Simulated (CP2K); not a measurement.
## Near-edge X-ray absorption of azomethane by TDDFT

Where do the core excitations of azomethane lie (C K edge), and which settings decide that?

Program: CP2K 2026.2. Level of theory: linear-response TDDFT with core-valence separation, all-electron GAPW. Results are calculated unless marked as measured.

**1. The structure**

Bond lengths: C1–N2 1.463 Å, N2–N3 1.248 Å, N3–C4 1.463 Å, C1–H5 1.095 Å, C1–H6 1.094 Å, C1–H7 1.095 Å, C4–H8 1.095 Å, C4–H9 1.094 Å, C4–H10 1.095 Å. Angles: C1–N2–N3 111.8°, N2–C1–H5 111.0°, N2–C1–H6 109.3°, N2–C1–H7 111.0°, H5–C1–H6 108.1°, H5–C1–H7 109.2°, H6–C1–H7 108.1°, N2–N3–C4 111.8°, N3–C4–H8 111.0°, N3–C4–H9 109.3°, N3–C4–H10 111.0°, H8–C4–H9 108.1°, H8–C4–H10 109.2°, H9–C4–H10 108.1°.

**2. Geometry**

The start structure is a rough guess, built from the bonding pattern.

File run.inp:

```
&GLOBAL
  PROJECT mol
  RUN_TYPE GEO_OPT
  PRINT_LEVEL LOW
  PREFERRED_DIAG_LIBRARY SCALAPACK
&END GLOBAL
&MOTION
  &GEO_OPT
    OPTIMIZER BFGS
    MAX_ITER 60
    MAX_FORCE 6.0E-4
    MAX_DR 6.0E-3
    RMS_DR 3.0E-3
  &END GEO_OPT
&END MOTION
&FORCE_EVAL
  &DFT
    BASIS_SET_FILE_NAME BASIS_MOLOPT_UZH
    POTENTIAL_FILE_NAME POTENTIAL_UZH
    CHARGE 0
    &MGRID
      CUTOFF 320
      REL_CUTOFF 40
    &END MGRID
    &SCF
      EPS_SCF 1.0E-6
      MAX_SCF 60
    &END SCF
    &XC
      &XC_FUNCTIONAL PBE
      &END XC_FUNCTIONAL
    &END XC
  &END DFT
  &SUBSYS
    &CELL
      ABC 12 12 12
      PERIODIC XYZ
    &END CELL
    &TOPOLOGY
      &CENTER_COORDINATES
      &END CENTER_COORDINATES
    &END TOPOLOGY
    &COORD
      C     1.763500   -0.148600   -0.275900
      N     0.326500   -0.420900   -0.325000
      N    -0.326500    0.420900    0.325000
      C    -1.763500    0.148600    0.275900
      H     1.992200    0.831700   -0.707100
      H     2.294800   -0.908200   -0.856700
      H     2.135000   -0.185400    0.753600
      H    -2.135000    0.185400   -0.753600
      H    -2.294800    0.908200    0.856700
      H    -1.992200   -0.831700    0.707100
    &END COORD
    &KIND C
      BASIS_SET TZV2P-MOLOPT-PBE-GTH-q4
      POTENTIAL GTH-PBE-q4
    &END KIND
    &KIND N
      BASIS_SET TZV2P-MOLOPT-PBE-GTH-q5
      POTENTIAL GTH-PBE-q5
    &END KIND
    &KIND H
      BASIS_SET TZV2P-MOLOPT-PBE-GTH-q1
      POTENTIAL GTH-PBE-q1
    &END KIND
  &END SUBSYS
&END FORCE_EVAL
```

Run with:

```bash
$ OMP_NUM_THREADS=4 cp2k.psmp -i run.inp -o run.out
```

Numbers of over 12 decimals in the logs are rounded to 6 here.

Output:

```text
 [... set-up and first SCF ...]
    13 DIIS/Diag.  0.25E-06    0.7     0.00000021       -34.7806540326 -6.61E-13
  *** SCF run converged in    13 steps ***
  Electronic density on regular grids:        -23.9999999999        0.0000000001
  Core density on regular grids:               23.9999999985       -0.0000000015
  Total charge density on r-space grids:       -0.0000000014
  Total charge density g-space grids:          -0.0000000014
  Overlap energy of the core charge distribution:               1.75054e-06
[...]
Total charge density on r-space grids:       -0.0000000014
  Total charge density g-space grids:          -0.0000000014
  Overlap energy of the core charge distribution:               1.61698e-06
  Self energy of the core charge distribution:                -84.796275
  Core Hamiltonian energy:                                     25.789087
  Hartree energy:                                              34.845064
  Exchange-correlation energy:                                -10.619075
  Total energy:                                               -34.781196
 ENERGY| Total FORCE_EVAL ( QS ) energy [hartree]            -34.781196
```

Wall time 53 s (4 threads of Arm Neoverse V1, shared host); peak memory 1.1 GiB.

The optimisation converged. Bond lengths (Å): C1–N2 1.478, N2–N3 1.245, N3–C4 1.478, C–H 1.095 to 1.099.

**3. C K edge, PBEh(45%), aug-cc-pVDZ**

One atom of each bonding pattern is excited: C1 (bonded to N and 3 H), counted 2 times.

File run.inp:

```
&GLOBAL
  PROJECT mol
  RUN_TYPE ENERGY
  PRINT_LEVEL LOW
  PREFERRED_DIAG_LIBRARY SCALAPACK
&END GLOBAL
&FORCE_EVAL
  &DFT
    BASIS_SET_FILE_NAME EMSL_BASIS_SETS
    POTENTIAL_FILE_NAME POTENTIAL
    AUTO_BASIS RI_XAS MEDIUM
    CHARGE 0
    &MGRID
      CUTOFF 300
      REL_CUTOFF 50
      NGRIDS 5
    &END MGRID
    &QS
      METHOD GAPW
    &END QS
    &POISSON
      PERIODIC NONE
      PSOLVER WAVELET
    &END POISSON
    &SCF
      SCF_GUESS ATOMIC
      EPS_SCF 1.0E-07
      MAX_SCF 60
    &END SCF
    &XC
      &XC_FUNCTIONAL
        &HYB_GGA_XC_PBEH
          _BETA 0.45
        &END HYB_GGA_XC_PBEH
      &END XC_FUNCTIONAL
      &HF
        FRACTION 0.45
        &MEMORY
          MAX_MEMORY 6000
        &END MEMORY
      &END HF
    &END XC
    &XAS_TDP
      &DONOR_STATES
        DEFINE_EXCITED BY_INDEX
        ATOM_LIST 1
        STATE_TYPES 1s
        N_SEARCH 4
        LOCALIZE
      &END DONOR_STATES
      TAMM_DANCOFF T
      N_EXCITED 30
      GRID C 150 200
      &KERNEL
        RI_REGION 3
        &XC_FUNCTIONAL
          &HYB_GGA_XC_PBEH
            _BETA 0.45
          &END HYB_GGA_XC_PBEH
        &END XC_FUNCTIONAL
        &EXACT_EXCHANGE
          FRACTION 0.45
        &END EXACT_EXCHANGE
      &END KERNEL
    &END XAS_TDP
    &LOCALIZE
    &END LOCALIZE
  &END DFT
  &SUBSYS
    &CELL
      ABC 13 13 13
      PERIODIC NONE
    &END CELL
    &TOPOLOGY
      &CENTER_COORDINATES
      &END CENTER_COORDINATES
    &END TOPOLOGY
    &COORD
      C     1.778473   -0.151136   -0.281670
      N     0.325116   -0.417049   -0.328693
      N    -0.325116    0.417049    0.328693
      C    -1.778473    0.151136    0.281670
      H     1.994277    0.841710   -0.700804
      H     2.292034   -0.920875   -0.867137
      H     2.134943   -0.173985    0.758030
      H    -2.134943    0.173985   -0.758030
      H    -2.292034    0.920875    0.867137
      H    -1.994277   -0.841710    0.700804
    &END COORD
    &KIND C
      BASIS_SET aug-cc-pVDZ
      POTENTIAL ALL
    &END KIND
    &KIND N
      BASIS_SET aug-cc-pVDZ
      POTENTIAL ALL
    &END KIND
    &KIND H
      BASIS_SET aug-cc-pVDZ
      POTENTIAL ALL
    &END KIND
  &END SUBSYS
&END FORCE_EVAL
```

Output:

```text
[banner, memory and clock lines left out]
 [... set-up lines ...]
 [... banner ...]
 TOTAL NUMBERS AND MAXIMUM NUMBERS
  Total number of            - Atomic kinds:                                   3
                             - Atoms:                                         10
                             - Shell sets:                                    62
                             - Shells:                                        66
                             - Primitive Cartesian functions:                110
                             - Cartesian basis functions:                    154
                             - Spherical basis functions:                    146
  Maximum angular momentum of the orbital basis functions:                     2
 SCF PARAMETERS         Density guess:                                    ATOMIC
                        max_scf:                                              60
                        max_scf_history:                                       0
                        max_diis:                                              4
                        eps_scf:                                        1.00E-07
                        eps_scf_history:                                0.00E+00
                        eps_diis:                                       1.00E-01
                        eps_eigval:                                     1.00E-05
                        level_shift [a.u.]:                             0.000000
                        Mixing method:                           DIRECT_P_MIXING
                        No outer SCF
 Extrapolation method: initial_guess
 Number of electrons:                                                         32
 Number of occupied orbitals:                                                 16
 Number of molecular orbitals:                                                16
 Number of orbital functions:                                                146
 Number of independent orbital functions:                                    146
 SCF WAVEFUNCTION OPTIMIZATION
  Step     Update method      Time    Convergence         Total energy    Change
     1 P_Mix/Diag. 0.40E+00    5.6     0.51426356      -189.9222849878 -1.90E+02
     2 P_Mix/Diag. 0.40E+00    1.7     0.31932868      -189.4338009833  4.88E-01
     3 P_Mix/Diag. 0.40E+00    1.7     0.19709159      -189.2350988612  1.99E-01
     4 P_Mix/Diag. 0.40E+00    1.7     0.12149273      -189.1521570466  8.29E-02
     5 P_Mix/Diag. 0.40E+00    1.7     0.07488917      -189.1159195204  3.62E-02
     6 DIIS/Diag.  0.34E-02    1.7     0.04859880      -189.0992061408  1.67E-02
     7 DIIS/Diag.  0.39E-03    1.7     0.00134679      -189.0816593525  1.75E-02
     8 DIIS/Diag.  0.19E-03    1.7     0.00016518      -189.0816600832 -7.31E-07
     9 DIIS/Diag.  0.20E-03    1.7     0.00010757      -189.0816600927 -9.47E-09
    10 DIIS/Diag.  0.11E-04    1.7     0.00002463      -189.0816601462 -5.35E-08
    11 DIIS/Diag.  0.55E-05    1.8     0.00000400      -189.0816601468 -5.67E-10
    12 DIIS/Diag.  0.26E-05    1.7     0.00000182      -189.0816601468 -2.00E-11
    13 DIIS/Diag.  0.79E-06    1.8     0.00000029      -189.0816601468 -7.02E-12
    14 DIIS/Diag.  0.11E-06    1.8     0.00000008      -189.0816601468 -5.12E-13
  *** SCF run converged in    14 steps ***
  Electronic density on regular grids:        -24.4964877585        7.5035122415
  Core density on regular grids:               32.0000000000       -0.0000000000
  Hard and soft densities (Lebedev):         -149.5466203012     -142.0431079244
  Total Rho_soft + Rho1_hard - Rho1_soft      -32.0000001353
  Total charge density (r-space):              -0.0000001353
  Total Rho_soft + Rho0_soft (g-space):        -0.0000001878
  Overlap energy of the core charge distribution:               4.50867e-06
  Self energy of the core charge distribution:               -162.287490
  Core Hamiltonian energy:                                    -26.682989
  Hartree energy:                                              60.226788
  Exchange-correlation energy:                                 -6.453274
  Hartree-Fock Exchange energy:                               -11.518047
  GAPW| Exc from hard and soft atomic rho1:                    -8.626480
  GAPW| local Eh = 1 center integrals:                        -33.740172
  Total energy:                                              -189.081660
  !===========================================================================!
  !                              XAS TDP                                      !
  !    Starting TDDFPT driven X-rays absorption spectroscopy calculations     !
  !===========================================================================!
  # Create and initialize the XAS_TDP environment
 LOCALIZE| The spread relative to a set of orbitals is computed
 LOCALIZE| Orbitals to be localized: Those with index between          1 and        4
 LOCALIZE| Spread defined by the Berry phase operator
 LOCALIZE| Optimal unitary transformation generated by Jacobi algorithm
  XAS_TDP| Reference calculation: Restricted Closed-Shell Kohn-Sham
  XAS_TDP| Tamm-Dancoff Approximation (TDA): On
  XAS_TDP| Transition Dipole Representation: VELOCITY
  XAS_TDP| EPS_PGF_XAS: 1.0E-05 (= EPS_PGF_ORB)
  XAS_TDP| EPS_FILTER: 1.0E-10
  XAS_TDP| Radial Grid(s) Info: Kind,  na,  nr
                                   C, 150, 200
  XAS_TDP| RI Region's Radius:  3.00 Ang
  XAS_TDP| XC Kernel Functional(s) used for the kernel:
 [... set-up lines ...]
  XAS_TDP| Exact Exchange Kernel: Yes
  EXACT_EXCHANGE| Scale: 0.450
  EXACT_EXCHANGE| Potential : Coulomb
  EXACT_EXCHANGE| EPS_SCREENING: 1.0E-08
  XAS_TDP| Overlap matrix occupation:  1.00
  # Localizing core orbitals for better identification
    Spread Functional     sum_in -w_i ln(|z_in|^2)    sum_in w_i(1-|z_in|^2)
                          sum_in w_i(1-|z_in|^2)/n
    Initial Spread (Berry) :                29.9298684158       21.3033898463
                                             5.3258474616
    Localization by iterative Jacobi rotation
    Localization  for spin   1 converged in      2 iterations
    Spread Functional     sum_in -w_i ln(|z_in|^2)    sum_in w_i(1-|z_in|^2)
                          sum_in w_i(1-|z_in|^2)/n
    Total Spread (Berry) :                   0.3385567271        0.3382362273
                                             0.0845590568
  # Diagonalize localized MOs wrt the KS matrix in the subspace of each excited
    atom for better donor state identification.
  # Assign the relevant subset of the    4  lowest energy MOs to excited atoms
                    Associated    Associated        Distance to   MO spread (Ang^2)
  Spin  MO index    atom index     atom kind    MO center (Ang)   -w_i ln(|z_ij|^2)
     1         3             1             C          3.540E-05           2.756E-02
  # Integrating the xc kernel on the atomic grids ...
      Excited atom, natoms in RI_REGION:
                 1                    6
  # Computing the RI 3-center Coulomb integrals ...
  # Computing the RI 3-center Exchange integrals for batch    1(/   1) of 1 atoms of kind: C
  # Start of calculations for donor state of type 1s for atom   1 of kind C
    The following localized MO(s) have been associated with the donor state(s)
    based on the overlap with the components of a minimal STO basis:
                                             Spin   MO index     overlap(sum)
                                                1          3          0.99484
    The next best overlap for spin 1 is 0.00000 for MO with index    1
    Mulliken population analysis retricted to the associated MO(s) yields:
                                                  Spin  MO index     charge
                                                     1         3      0.995
    Calculations done:
    First singlet XAS excitation energy (eV):                282.651247
  !===========================================================================!
  !     End of TDDFPT driven X-rays absorption spectroscopy calculations      !
  !===========================================================================!
 ENERGY| Total FORCE_EVAL ( QS ) energy [hartree]           -189.081660
```

It took 33 s on 4 threads; peak memory 1.7 GiB.

146 basis functions. The leading line of an atom is its first one with 35 % of the strongest within 2.5 eV of its lowest line over the strength cut. The first lines with a strength over 0.0015, states within 0.01 eV together:

```tsv
atom	energy (eV)	states	strength, one atom
C1 (bonded to N and 3 H), 2 alike	284.38	1	0.0111
	285.21	1	0.0224
	285.26	1	0.0085
	285.31	1	0.0188
	285.97	1	0.0042
	286.43	1	0.0034
	286.61	1	0.0024
```

On this uncorrected scale the thresholds (GW2X ionisation energy less its shift, from the run below) lie at C1 286.4 eV; lines above them are discretised continuum.

Broadened with Gaussians of full width 0.5 eV, alike atoms added (oscillator strength per eV; rows of zeros left out):

```tsv
E (eV)	sum
282.50	0.002
282.75	0.002
283.00	0.001
283.75	0.001
284.00	0.008
284.25	0.034
284.50	0.036
284.75	0.022
285.00	0.092
285.25	0.181
285.50	0.098
285.75	0.023
286.00	0.018
286.25	0.018
286.50	0.025
286.75	0.040
287.00	0.059
287.25	0.066
287.50	0.120
287.75	0.155
288.00	0.092
288.25	0.037
288.50	0.014
288.75	0.007
289.00	0.011
289.25	0.009
289.50	0.005
289.75	0.002
290.00	0.002
290.25	0.001
290.50	0.002
290.75	0.010
291.00	0.017
291.25	0.026
291.50	0.044
291.75	0.046
292.00	0.039
292.25	0.038
```

**4. GW2X correction, C K edge**

Changed: GW2X switched on. The orbitals of the earlier run with this functional and basis are copied in, so most of the SCF is skipped.

Changes to run.inp since step 3:

```diff
@@ -25,3 +25,3 @@
     &SCF
-      SCF_GUESS ATOMIC
+      SCF_GUESS RESTART
       EPS_SCF 1.0E-07
@@ -64,2 +64,4 @@
       &END KERNEL
+      &GW2X
+      &END GW2X
     &END XAS_TDP
```

Output:

```text
 [... SCF ...]
 Total energy:                                              -189.081660
 [...]
  # Start of calculations for donor state of type 1s for atom   1 of kind C
    The following localized MO(s) have been associated with the donor state(s)
    based on the overlap with the components of a minimal STO basis:
                                             Spin   MO index     overlap(sum)
                                                1          3          0.99484
    The next best overlap for spin 1 is 0.00000 for MO with index    1
    Mulliken population analysis retricted to the associated MO(s) yields:
                                                  Spin  MO index     charge
                                                     1         3      0.995
    - GW2X correction for donor MO with spin  1 and MO index    3:
                             iteration                convergence (eV)
                                     1                       11.319478
                                     2                        1.365652
                                     3                        0.009500
      Final GW2X shift for this donor MO (eV):   6.397185
    Calculations done:
    First singlet XAS excitation energy (eV):                289.048431
    Ionization potentials for XPS (GW2X):                    292.810989
  !===========================================================================!
  !     End of TDDFPT driven X-rays absorption spectroscopy calculations      !
  !===========================================================================!
 ENERGY| Total FORCE_EVAL ( QS ) energy [hartree]           -188.079518
```

Elapsed: 11 s, on 4 threads; peak memory 1.6 GiB.

The closing ENERGY line (-188.080 Ha) differs from the SCF total energy (-189.082 Ha); it is printed after the GW2X step and isn't used here.

Against PBEh(45%) in aug-cc-pVDZ, the leading line moves by +6.40 eV, to 290.78 eV.

```tsv
atom	GW2X shift (eV)	core ionisation energy (eV)	leading line (eV)	term value (eV)
C1	6.40	292.81	290.78	2.03
```

**5. Another functional, C K edge**

Changed: functional from PBEh(45%) to PBEh(60%).

Changes to run.inp since step 3:

```diff
@@ -32,3 +32,3 @@
         &HYB_GGA_XC_PBEH
-          _BETA 0.45
+          _BETA 0.60
         &END HYB_GGA_XC_PBEH
@@ -36,3 +36,3 @@
       &HF
-        FRACTION 0.45
+        FRACTION 0.6
         &MEMORY
@@ -57,3 +57,3 @@
           &HYB_GGA_XC_PBEH
-            _BETA 0.45
+            _BETA 0.60
           &END HYB_GGA_XC_PBEH
@@ -61,3 +61,3 @@
         &EXACT_EXCHANGE
-          FRACTION 0.45
+          FRACTION 0.6
         &END EXACT_EXCHANGE
```

Output:

```text
 [... SCF ...]
 Total energy:                                              -189.093673
 [...]
  # Start of calculations for donor state of type 1s for atom   1 of kind C
    The following localized MO(s) have been associated with the donor state(s)
    based on the overlap with the components of a minimal STO basis:
                                             Spin   MO index     overlap(sum)
                                                1          3          0.99541
    The next best overlap for spin 1 is 0.00000 for MO with index    1
    Mulliken population analysis retricted to the associated MO(s) yields:
                                                  Spin  MO index     charge
                                                     1         3      0.996
    Calculations done:
    First singlet XAS excitation energy (eV):                287.706321
  !===========================================================================!
  !     End of TDDFPT driven X-rays absorption spectroscopy calculations      !
  !===========================================================================!
 ENERGY| Total FORCE_EVAL ( QS ) energy [hartree]           -189.093673
```

Wall time 35 s (4 threads); peak memory 1.7 GiB.

For C1 the rule picks another line of the list in the two runs, so no shift is given.

[end of part 1 of 2]

[Banner, clock and machine lines of the logs are left out without a mark of their own.]

[Logs are printed without paths, hosts, clocks, repeated set-up lines and the standing remarks that a program may print on its own settings, such as how far it seeks lower states.]

[Hosts, paths, dates, database ids (printed as entryN), source tags and the programs' standing remarks are cut or masked in the printed files.]
